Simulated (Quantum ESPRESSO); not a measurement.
**Core-hole calculation of the P K edge in PIr2 (Fm-3m)**

What does one-electron theory with a core hole give for the P K edge of PIr2 (Fm-3m)?

Main program and level: Quantum ESPRESSO 7.5; X-ray absorption near-edge structure, plane-wave PAW PBEsol, one-electron final states by a Lanczos continued fraction, without spin-orbit coupling.

The database entry behind the starting cell differs from later determinations by our own check (0.1 to 0.3 % short, probably kX units), so it need not match the best structure at ambient conditions.

## 1. Starting point

It takes space group Fm-3m (No. 225, cubic). Conventional cell: a = 5.535 Å, b = 5.535 Å, c = 5.535 Å, α = 90.00°, β = 90.00°, γ = 90.00°. Ir has 4 P at 2.40 Å nearest. Nearest to P lie 8 Ir at 2.40 Å. Farther neighbours are not listed.

Coordinates:

```cif
data_structure
_symmetry_space_group_name_H-M 'P 1'
_symmetry_Int_Tables_number 1
_cell_length_a 3.9138
_cell_length_b 3.9138
_cell_length_c 3.9138
_cell_angle_alpha 60.000
_cell_angle_beta 60.000
_cell_angle_gamma 60.000
_cell_volume 42.39
loop_
_atom_site_label
_atom_site_type_symbol
_atom_site_fract_x
_atom_site_fract_y
_atom_site_fract_z
_atom_site_occupancy
Ir1 Ir 0.75000 0.75000 0.75000 1
Ir2 Ir 0.25000 0.25000 0.25000 1
P3 P 0.00000 0.00000 0.00000 1
```

## 2. Ground state of the crystal

The ground state comes first: it tells whether the system has a gap, which decides how the excited electron is treated.

The PAW data sets are made with ld1.x, with reconstruction data.

scf.in

```
&control
   calculation='scf', prefix='x', pseudo_dir='../pp', outdir='tmp', tprnfor=.true.
/
&system
   ibrav=0, nat=3, ntyp=2, nbnd=16
   ecutwfc=40, ecutrho=340
   occupations='smearing', smearing='mv', degauss=0.015
/
&electrons
   conv_thr=3.0e-08, electron_maxstep=120
   mixing_beta=0.5
/
ATOMIC_SPECIES
Ir 1.0 Ir.pbesol-n-kjpaw.UPF
P3 1.0 P.pbesol-nl-kjpaw.UPF
CELL_PARAMETERS angstrom
  0.00000000 2.76750000 2.76750000
  2.76750000 0.00000000 2.76750000
  2.76750000 2.76750000 0.00000000
ATOMIC_POSITIONS crystal
Ir   0.75000000 0.75000000 0.75000000
Ir   0.25000000 0.25000000 0.25000000
P3   0.00000000 0.00000000 0.00000000
K_POINTS automatic
8 8 8 0 0 0
```

Started as:

```sh
OMP_NUM_THREADS=1 mpirun --oversubscribe --bind-to none -np 4 pw.x -nk 4 -in scf.in > scf.out
```

Output:

```text
     [... banner and references ...]
using ibrav=0 with symmetry is DISCOURAGED, use correct ibrav instead

     G-vector sticks info
     --------------------

     Using Slab Decomposition

     bravais-lattice index     =            0
     lattice parameter (alat)  =       7.3961  a.u.
     unit-cell volume          =     286.0813 (a.u.)^3
     number of atoms/cell      =            3
     number of atomic types    =            2
     number of electrons       =        23.00
     number of Kohn-Sham states=           16
     kinetic-energy cutoff     =      40.0000  Ry
     charge density cutoff     =     340.0000  Ry
     scf convergence threshold =      3.0E-08
     mixing beta               =       0.5000
     number of iterations used =            8  plain     mixing
     Exchange-correlation= SLA  PW   PSX  PSC
                           (   1   4  10   8   0   0   0)

     celldm(1)=   7.396078  celldm(2)=   0.000000  celldm(3)=   0.000000
     celldm(4)=   0.000000  celldm(5)=   0.000000  celldm(6)=   0.000000

     crystal axes: (cart. coord. in units of alat)
               a(1) = (   0.000000   0.707107   0.707107 )
               a(2) = (   0.707107   0.000000   0.707107 )
               a(3) = (   0.707107   0.707107   0.000000 )

     reciprocal axes: (cart. coord. in units 2 pi/alat)
               b(1) = ( -0.707107  0.707107  0.707107 )
               b(2) = (  0.707107 -0.707107  0.707107 )
               b(3) = (  0.707107  0.707107 -0.707107 )

     PseudoPot. #1 for Ir:     Pseudo is Projector augmented-wave + core cor, Zval =  9.0

     ../pp/P.pbesol-nl-kjpaw.UPF
     Pseudo is Projector augmented-wave + core cor, Zval =  5.0
     Shape of augmentation charge: PSQ
     Using radial grid of 1147 points,  4 beta functions with:
                l(1) =   0
                l(2) =   0
                l(3) =   1
                l(4) =   1
     Q(r) pseudized with 0 coefficients

     atomic species   valence    mass     pseudopotential
     Ir                9.00     1.00000     Ir( 1.00)
     P3                5.00     1.00000     P ( 1.00)

     48 Sym. Ops., with inversion, found

   Cartesian axes

     site n.     atom                  positions (alat units)
         1        Ir     tau(   1) = (   1.0606602   1.0606602   1.0606602  )
         2        Ir     tau(   2) = (   0.3535534   0.3535534   0.3535534  )
         3        P3     tau(   3) = (   0.0000000   0.0000000   0.0000000  )

     number of k points=    29  Marzari-Vanderbilt smearing, width (Ry)=  0.0150
                       cart. coord. in units 2pi/alat
        k(    1) = (   0.0000000   0.0000000   0.0000000), wk =   0.0039062
        k(    2) = (   0.0883883   0.0883883  -0.0883883), wk =   0.0312500
        k(    3) = (   0.1767767   0.1767767  -0.1767767), wk =   0.0312500
        k(    4) = (   0.2651650   0.2651650  -0.2651650), wk =   0.0312500
        k(    5) = (  -0.3535534  -0.3535534   0.3535534), wk =   0.0156250
[...]
k(   27) = (   0.0000000  -0.3535534   0.5303301), wk =   0.0937500
        k(   28) = (  -0.7071068   0.1767767  -0.0000000), wk =   0.0468750
        k(   29) = (  -0.7071068   0.3535534   0.0000000), wk =   0.0234375

     Dense  grid:    30395 G-vectors     FFT dimensions: (  45,  45,  45)

     Smooth grid:     9841 G-vectors     FFT dimensions: (  30,  30,  30)

     Initial potential from superposition of free atoms

     starting charge      22.9996, renormalised to      23.0000
     Starting wfcs are   22 randomized atomic wfcs
     Checking if some PAW data can be deallocated...

     per-process dynamical memory:    31.3 Mb

     Self-consistent Calculation

     iteration #  1     ecut=    40.00 Ry     beta= 0.50
     Davidson diagonalization with overlap
     ethr =  1.00E-02,  avg # of iterations =  3.6

     Threshold (ethr) on eigenvalues was too large:
[...]
ethr =  5.25E-08,  avg # of iterations =  3.0

     total energy              =   -1477.48644044 Ry
     estimated scf accuracy    <       0.00000008 Ry

     iteration #  7     ecut=    40.00 Ry     beta= 0.50
     Davidson diagonalization with overlap
     ethr =  3.31E-10,  avg # of iterations = 15.1

     total energy              =   -1477.48644132 Ry
     estimated scf accuracy    <       0.00000024 Ry

     iteration #  8     ecut=    40.00 Ry     beta= 0.50
     Davidson diagonalization with overlap
     ethr =  3.31E-10,  avg # of iterations =  3.2

     End of self-consistent calculation

          k = 0.0000 0.0000 0.0000 (  1243 PWs)   bands (ev):

     1.8156   8.7293   8.7293   8.7293  10.3777  10.3777  15.8135  15.8135
    15.8135  16.7122  17.9880  17.9880  20.7833  20.7834  20.7834  21.2867

          k = 0.0884 0.0884-0.0884 (  1242 PWs)   bands (ev):

     2.0101   8.6440   8.8604   8.8604  10.5526  10.5526  15.3945  15.5416
    15.5416  17.2135  17.2221  17.2221  19.3038  20.6610  20.6610  21.5697

          k = 0.1768 0.1768-0.1768 (  1227 PWs)   bands (ev):

     2.5241   8.5056   9.2186   9.2186  11.0691  11.0691  14.4818  14.8000
[...]
k = 0.2652 0.2652-0.2652 (  1221 PWs)   bands (ev):

[...]
k =-0.3536-0.3536 0.3536 (  1224 PWs)   bands (ev):

[...]
k = 0.1768 0.0000 0.0000 (  1235 PWs)   bands (ev):

[...]
k = 0.2652 0.0884-0.0884 (  1233 PWs)   bands (ev):

[...]
k = 0.3536 0.1768-0.1768 (  1230 PWs)   bands (ev):

[...]
k =-0.2652-0.4419 0.4419 (  1215 PWs)   bands (ev):

[...]
k =-0.1768-0.3536 0.3536 (  1220 PWs)   bands (ev):

[...]
k =-0.0884-0.2652 0.2652 (  1232 PWs)   bands (ev):

[...]
k = 0.0000-0.1768 0.1768 (  1229 PWs)   bands (ev):

[...]
k = 0.3536 0.0000 0.0000 (  1243 PWs)   bands (ev):

[...]
k = 0.4419 0.0884-0.0884 (  1234 PWs)   bands (ev):

[...]
k =-0.1768-0.5303 0.5303 (  1225 PWs)   bands (ev):

[...]
k = 0.0000-0.3536 0.3536 (  1211 PWs)   bands (ev):

[...]
k = 0.5303-0.0000 0.0000 (  1230 PWs)   bands (ev):

[...]
k = 0.0000-0.5303 0.5303 (  1214 PWs)   bands (ev):

[...]
k =-0.7071 0.0000 0.0000 (  1234 PWs)   bands (ev):

[...]
k = 0.3536 0.1768 0.0000 (  1228 PWs)   bands (ev):

[...]
k =-0.1768-0.3536 0.5303 (  1208 PWs)   bands (ev):

[...]
k =-0.1768-0.5303 0.7071 (  1230 PWs)   bands (ev):

[...]
k =-0.0884-0.4419 0.6187 (  1213 PWs)   bands (ev):

[...]
k = 0.0000-0.3536 0.5303 (  1216 PWs)   bands (ev):

[...]
k =-0.7071 0.1768-0.0000 (  1218 PWs)   bands (ev):

[...]
14.1527  14.6863  15.1968  15.9085  18.0540  18.1358  22.2816  23.3351

          k =-0.7071 0.3536 0.0000 (  1216 PWs)   bands (ev):

     3.8429   8.7161   8.7161  10.7215  11.9991  11.9991  12.1917  13.7970
    13.7970  14.5787  14.9419  15.3453  18.1866  18.1866  23.6995  23.6998

     the Fermi energy is    16.3300 ev

!    total energy              =   -1477.48644139 Ry
     total all-electron energy =    -71974.654294 Ry
     estimated scf accuracy    <       0.00000002 Ry
     smearing contrib. (-TS)   =       0.00070721 Ry
     internal energy E=F+TS    =   -1477.48714859 Ry

     The total energy is F=E-TS. E is the sum of the following terms:
     one-electron contribution =      38.37565592 Ry
     hartree contribution      =       7.87256480 Ry
     xc contribution           =     -51.63485572 Ry
     ewald contribution        =    -112.64776555 Ry
     one-center paw contrib.   =   -1359.45274805 Ry

     convergence has been achieved in   8 iterations

     Forces acting on atoms (cartesian axes, Ry/au):

     atom    1 type  1   force =    -0.00000000    0.00000000   -0.00000000
     atom    2 type  1   force =     0.00000000   -0.00000000    0.00000000
     atom    3 type  2   force =     0.00000000    0.00000000   -0.00000000

     Total force =     0.000000     Total SCF correction =     0.000000

     XML data file, charge density, pseudopotentials, collected wavefunctions

=------------------------------------------------------------------------------=
   JOB DONE.
=------------------------------------------------------------------------------=
```

It took 7.8 s on 4 MPI ranks of Arm Neoverse V1, shared host; peak memory 0.09 GiB.

Absorbing atoms carry a label of their own (element plus a letter or digit), as the spectrum program needs them as separate species.

The mesh shows no gap, so the system is treated as a metal and the core electron is put at the Fermi level (neutral cell).

## 3. Spectrum without a core hole, P atom 3

This cheap baseline ignores the attraction of the hole: it shows the absorber's empty states as they are in the ground state.

The absorber has 8 Ir at 2.40 Å (cubic, site symmetry m-3m).

xspectra.in

```
&input_xspectra
   calculation='xanes_dipole', edge='K'
   prefix='x', outdir='tmp', xiabs=2, xe0=16.33
   xonly_plot=.false., x_save_file='xanes.sav'
   xniter=3000, xcheck_conv=20, xerror=0.005
   xcoordcrys=.false., xepsilon(1)=1, xepsilon(2)=0, xepsilon(3)=0
/
&plot
   xnepoint=413, xemin=-10, xemax=45, terminator=.true., cut_occ_states=.true.
   xgamma=0.4
/
&pseudos
   filecore='../P.wfc'
/
&cut_occ
   cut_desmooth=0.1, cut_stepl=0.05, cut_stepu=0.05, cut_ierror=1e-5
/
9 9 9 0 0 0
```

Started as:

```sh
OMP_NUM_THREADS=1 mpirun --oversubscribe --bind-to none -np 4 xspectra.x -nk 4 -in xspectra.in > xspectra.out
```

Output:

```text
     [... banner and references ...]
Reading input_file

     calculation: xanes_dipole

     xepsilon  [cartesian coordinates]:   1.000000   0.000000   0.000000

     xonly_plot: FALSE
        => complete calculation: Lanczos + spectrum plot

     filecore (core-wavefunction file): ../P.wfc

     main plot parameters:
        cut_occ_states: TRUE
        gamma_mode:  constant
        -> using xgamma [eV]:  0.40
        xemin [eV]: -10.00
        xemax [eV]:  45.00
        xnepoint:  413
        xe0 [eV]:  16.330000 (energy zero read in input file)

[...]
Results of STEP 1 successfully written in x_save_file
     x_save_file name:
     ->  xanes.sav
     x_save_file version:  2

     ... End STEP 1 ...

     ... Begin STEP 2 ...

     The spectrum is calculated using the following parameters:
        xe0 [eV]:   16.3300
        the occupied states are elimintate from the spectrum
        xemin [eV]: -10.00
        xemax [eV]:  45.00
        xnepoint:  413
        constant broadening parameter [eV]:    0.400
        Core level energy [eV]:  -2146.
         (from electron binding energy of neutral atoms in X-ray data booklet)

     Cross-section successfully written in xanes.dat

     ... End STEP 2 ...

                                END JOB XSpectra
```

The job ended after 31 s (4 MPI ranks; peak memory 0.1 GiB).

The P K spectrum, P atom 3, no core hole (energy from the energy zero of the input (xe0, at the border of filled and empty states); intensity scaled to a mean of 1 over the first 20 eV; the points at xe0, where the cut of filled states can leave a spike, are interpolated):

| E (eV) | intensity |
| --- | --- |
| -2.0 | 0.04 |
| -1.4 | 0.06 |
| -0.8 | 0.08 |
| -0.2 | 0.13 |
| 0.4 | 0.22 |
| 1.0 | 0.34 |
| 1.6 | 0.75 |
| 2.2 | 1.23 |
| 2.8 | 1.22 |
| 3.4 | 1.25 |
| 4.0 | 1.54 |
| 4.6 | 1.19 |
| 5.2 | 0.87 |
| 5.8 | 0.95 |
| 6.4 | 1.04 |
| 7.0 | 1.44 |
| 7.6 | 1.68 |
| 8.2 | 1.92 |
| 8.8 | 1.82 |
| 9.4 | 1.23 |
| 10.0 | 0.74 |
| 10.6 | 0.85 |
| 11.2 | 1.17 |
| 11.8 | 0.90 |
| 12.4 | 0.77 |
| 13.0 | 0.81 |
| 13.6 | 0.97 |
| 14.2 | 0.96 |
| 14.8 | 0.94 |
| 15.4 | 0.84 |
| 16.0 | 0.75 |
| 16.6 | 0.90 |
| 17.2 | 0.94 |
| 17.8 | 1.03 |
| 18.4 | 0.80 |
| 19.0 | 0.64 |
| 19.6 | 0.63 |
| 20.2 | 0.63 |
| 20.8 | 0.73 |
| 21.4 | 0.67 |
| 22.0 | 0.46 |
| 22.6 | 0.42 |
| 23.2 | 0.40 |
| 23.8 | 0.51 |
| 24.4 | 0.58 |
| 25.0 | 0.43 |
| 25.6 | 0.50 |
| 26.2 | 0.49 |
| 26.8 | 0.70 |
| 27.4 | 0.73 |
| 28.0 | 0.64 |
| 28.6 | 0.66 |
| 29.2 | 0.67 |
| 29.8 | 0.81 |
| 30.4 | 0.95 |
| 31.0 | 1.16 |
| 31.6 | 1.07 |

Main maxima below 24 eV (height): 2.3 eV (1.24), 3.9 eV (1.58), 8.4 eV (2.06), 11.2 eV (1.18), 13.9 eV (1.04) and 17.6 eV (1.05). A K edge sees empty p states on the absorber.

## 4. Another broadening

The final state's lifetime shortens with energy, so measured features broaden above the edge; the saved Lanczos coefficients are redrawn with a width that grows.

xspectra_plot.in

```
&input_xspectra
   calculation='xanes_dipole', edge='K'
   prefix='x', outdir='tmp', xiabs=2, xe0=16.33
   xonly_plot=.true., x_save_file='xanes.sav'
   xniter=3000, xcheck_conv=20, xerror=0.005
   xcoordcrys=.false., xepsilon(1)=1, xepsilon(2)=0, xepsilon(3)=0
/
&plot
   xnepoint=413, xemin=-10, xemax=45, terminator=.true., cut_occ_states=.true.
   gamma_mode='variable', gamma_energy(1)=4, gamma_energy(2)=25, gamma_value(1)=0.3, gamma_value(2)=2.5
/
&pseudos
   filecore='../P.wfc'
/
&cut_occ
   cut_desmooth=0.1, cut_stepl=0.05, cut_stepu=0.05, cut_ierror=1e-5
/
9 9 9 0 0 0
```

Started as:

```sh
OMP_NUM_THREADS=1 xspectra.x -in xspectra_plot.in > xspectra_plot.out
```

Output:

```text
     [... banner and references ...]
Reading input_file
     -------------------------------------------------------------------------

     calculation: xanes_dipole

     xonly_plot: TRUE
        => only the spectrum plot

     main plot parameters:
        cut_occ_states: TRUE
        gamma_mode:  variable
        -> first, constant up to point ( 4.00, 0.30) [eV]
        -> then, linear up to point (25.00, 2.50) [eV]
        -> finally, constant up to xemax
        xemin [eV]: -10.00
        xemax [eV]:  45.00
        xnepoint:  413
[...]
xemin [eV]: -10.00
        xemax [eV]:  45.00
        xnepoint:  413
        energy-dependent broadening parameter:
         -> first, constant up to point ( 4.00, 0.30) [eV]
         -> then, linear up to point (25.00, 2.50) [eV]
         -> finally, constant up to xemax
        Core level energy [eV]:  -2146.
         (from electron binding energy of neutral atoms in X-ray data booklet)

     Cross-section successfully written in xanes.dat

     -------------------------------------------------------------------------
                                END JOB XSpectra
     -------------------------------------------------------------------------
[key lines of the parts left out:]
Fermi level [eV]:  16.5369
```

Elapsed: 6.4 s, on 1 MPI rank; peak memory 0.08 GiB.

With a Lorentzian half width 0.3 eV up to 4 eV, rising linearly to 2.5 eV at 25 eV, the maxima are 2.1 eV (1.34), 2.9 eV (1.30), 3.9 eV (1.78), 8.3 eV (1.71) and 11.1 eV (1.00).

## 5. Supercell without a hole, the energy reference

The photon energy needs a difference of total energies, so the cell and mesh of the coming hole run are first run without a hole.

scf.in

```
&control
   calculation='scf', prefix='x', pseudo_dir='../pp', outdir='tmp', tprnfor=.true.
/
&system
   ibrav=0, nat=12, ntyp=2, nbnd=57
   ecutwfc=40, ecutrho=340
   occupations='smearing', smearing='mv', degauss=0.015
/
&electrons
   conv_thr=1.2e-07, electron_maxstep=120
   mixing_beta=0.5
/
ATOMIC_SPECIES
Ir 1.0 Ir.pbesol-n-kjpaw.UPF
P 1.0 P.pbesol-nl-kjpaw.UPF
CELL_PARAMETERS angstrom
  0.00000000 -5.53500000 0.00000000
  -5.53500000 0.00000000 0.00000000
  0.00000000 0.00000000 -5.53500000
ATOMIC_POSITIONS crystal
Ir   0.25000000 0.25000000 0.25000000
Ir   0.75000000 0.25000000 0.75000000
Ir   0.25000000 0.75000000 0.75000000
Ir   0.75000000 0.75000000 0.25000000
Ir   0.75000000 0.75000000 0.75000000
Ir   0.25000000 0.75000000 0.25000000
Ir   0.75000000 0.25000000 0.25000000
Ir   0.25000000 0.25000000 0.75000000
P    0.00000000 0.00000000 0.00000000
P    0.50000000 0.00000000 0.50000000
P    0.00000000 0.50000000 0.50000000
P    0.50000000 0.50000000 0.00000000
K_POINTS automatic
5 5 5 0 0 0
```

Started as:

```sh
OMP_NUM_THREADS=1 mpirun --oversubscribe --bind-to none -np 4 pw.x -nk 4 -in scf.in > scf.out
```

Output:

```text
     [... banner and references ...]
[banner, memory and clock lines left out]
Found identity + ( -0.5000  0.0000 -0.5000) symmetry
     This is a supercell, fractional translations are disabled
     using ibrav=0 with symmetry is DISCOURAGED, use correct ibrav instead

     G-vector sticks info

     bravais-lattice index     =            0
     lattice parameter (alat)  =      10.4596  a.u.
     unit-cell volume          =    1144.3252 (a.u.)^3
[...]
atom    3 type  1   force =     0.00000168   -0.00000168    0.00000168
[...]
atom   11 type  2   force =    -0.00000000   -0.00000000   -0.00000000
     atom   12 type  2   force =    -0.00000000   -0.00000000   -0.00000000

     Total force =     0.000008     Total SCF correction =     0.000041
     SCF correction compared to forces is large: reduce conv_thr to get better values

     XML data file, charge density, pseudopotentials, collected wavefunctions
[key lines of the parts left out:]
!    total energy              =   -5909.93622601 Ry
the Fermi energy is    16.2844 ev
convergence has been achieved in  13 iterations
```

Elapsed: 53 s, on 4 MPI ranks; peak memory 0.24 GiB; 3.5 min of CPU time.

Reference energy: -3917060.106 eV with the cores included.

(Continued in part 2 of 4.)

[Banner, clock and machine lines of the logs are left out without a mark of their own.]

[Logs are printed without paths, hosts, clocks, repeated set-up lines and the standing remarks that a program may print on its own settings, such as how far it seeks lower states.]

[Hosts, paths, dates, database ids (printed as entryN), source tags and the programs' standing remarks are cut or masked in the printed files.]

[Lists of maxima count a maximum above −3 eV only where it reaches 4 % of the highest in the window and stands out from its surroundings by 2 % of it (1.5 % where it reaches 55 %); shoulders and weaker maxima are passed over, and of the rest the first, up to two pre-edge ones and the few strongest are named.]
